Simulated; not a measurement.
## Generalised stacking fault on (110) of a LiCl-LiBr solid solution (56 atoms): a reference run and its variants

The cell holds 56 atoms: 28 Li, 10 Br and 18 Cl. Its edges and angles: a = 7.448 Å, b = 5.266 Å, c = 26.357 Å, α = 90.0°, β = 85.3°, γ = 90.0°. It derives from LiCl and LiBr. Rock-salt LiCl lattice (a = 5.2663 Å, the value set for the mixture), cell with z along [110], 2 x 1 x 7 periods; the third cell vector is tilted by 0.583 of 1/2[1-10] and lengthened by 0.2 Å, so the cell holds one fault; displaced by a Gaussian of 0.01 Å; 10 of 28 Cl sites given to Br at random (lattice constant by Vegard's rule between LiCl and LiBr).

Geometry: as built.

Reference run: Kohn-Sham DFT, PBE, PAW (set soft_2), plane waves, cutoff 420 eV, k-mesh 2×3×1, fermi-dirac smearing of 0.05 eV.

```
r.m.s. force component                           : 0.4546 eV/Å
pressure                                         : 1.318 GPa
gap (highest filled to lowest empty level) : 5.346 eV
SCF cycles                                       : 7
time                                             : 50 s on 4 threads of Intel Xeon Platinum 8259CL at 2.50GHz (Skylake/Cascade Lake), shared host
```

Q: Estimate how much each variant changes the results, and its time and memory.
- functional RPBE
- support functions high
- own harder PAW set (780 eV)
- cutoff 250 eV
- accuracy high
- support functions low
- dispersion D3(BJ)+ATM
- scf.algorithm = "density_mixing"

Each row is set against the plane-wave reference (Kohn-Sham DFT, PBE, PAW (set soft_2), plane waves; r.m.s. force component 0.455 eV/Å). Energies are set beside the reference only for runs with its functional, potentials and electron count. The program adds a Pulay correction for the finite basis to its stress, so pressure follows the cutoff otherwise than in a code without one. Times are for 4 threads of Intel Xeon Platinum 8259CL at 2.50GHz (Skylake/Cascade Lake), shared host. The reference's time includes the DOS, ELF and grids, which some other runs skip.

```
                             run  Δ force, r.m.s. (meV/Å)  share of r.m.s. force (%)  Δ energy (meV/atom)  Δ pressure (GPa)  Δ gap (eV)  cycles     time  host memory (GiB)
                       reference                        -                          -                    -                 -           -       7     50 s                3.0
                 functional RPBE                     11.7                       2.58                    -              1.83       0.263       7     41 s                3.0
          support functions high                    0.045                     0.0099               -0.293           -0.0026     -3.0e-4      19  4.2 min                3.3
     own harder PAW set (780 eV)                     0.21                     0.0463                    -           -1.0e-4     -0.0012       9  2.2 min                6.1
                   cutoff 250 eV                     1.72                      0.379                 68.0           -0.0728      0.0312       8     19 s                1.7
                   accuracy high                    0.008                     0.0018              -2.0e-4                 0           0       9     39 s                3.1
           support functions low                    0.136                     0.0299               -0.250            0.0015      9.0e-4      15     89 s                1.6
           dispersion D3(BJ)+ATM                     1.32                      0.291                    -             -1.86           0       7     35 s                3.1
scf.algorithm = "density_mixing"                        0                     1.0e-4                    0                 0           0       7     36 s                3.0
```

Scf.algorithm = "density_mixing" had no effect here: forces stay within 0.002 meV/Å and the energy within 0.002 meV/atom. Among the changes of functional, dispersion, potentials or spin set against this reference, functional RPBE moves the forces most, by 12 meV/Å r.m.s. (2.6 %). Among numerical settings that move the forces the force difference runs from 0.008 meV/Å (accuracy high) to 1.7 meV/Å (cutoff 250 eV). At 56 atoms the fastest of the runs at a preset level, support functions low, takes roughly 1.8 times the time of plane waves (whose run also made extra analyses, so the like-for-like ratio is larger), in 15 SCF cycles against 7. Differences between support functions and plane waves include what basis error the plane-wave run still has. The cell is under 6 Å thick along one periodic direction, so every atom has periodic images of itself close by, which move with it and show among its neighbours and in g(r).

[Logs are printed without paths, hosts, clocks, repeated set-up lines and the standing remarks that a program may print on its own settings, such as how far it seeks lower states.]

[Hosts, paths, dates, database ids (printed as entryN), source tags and the programs' standing remarks are cut or masked in the printed files.]
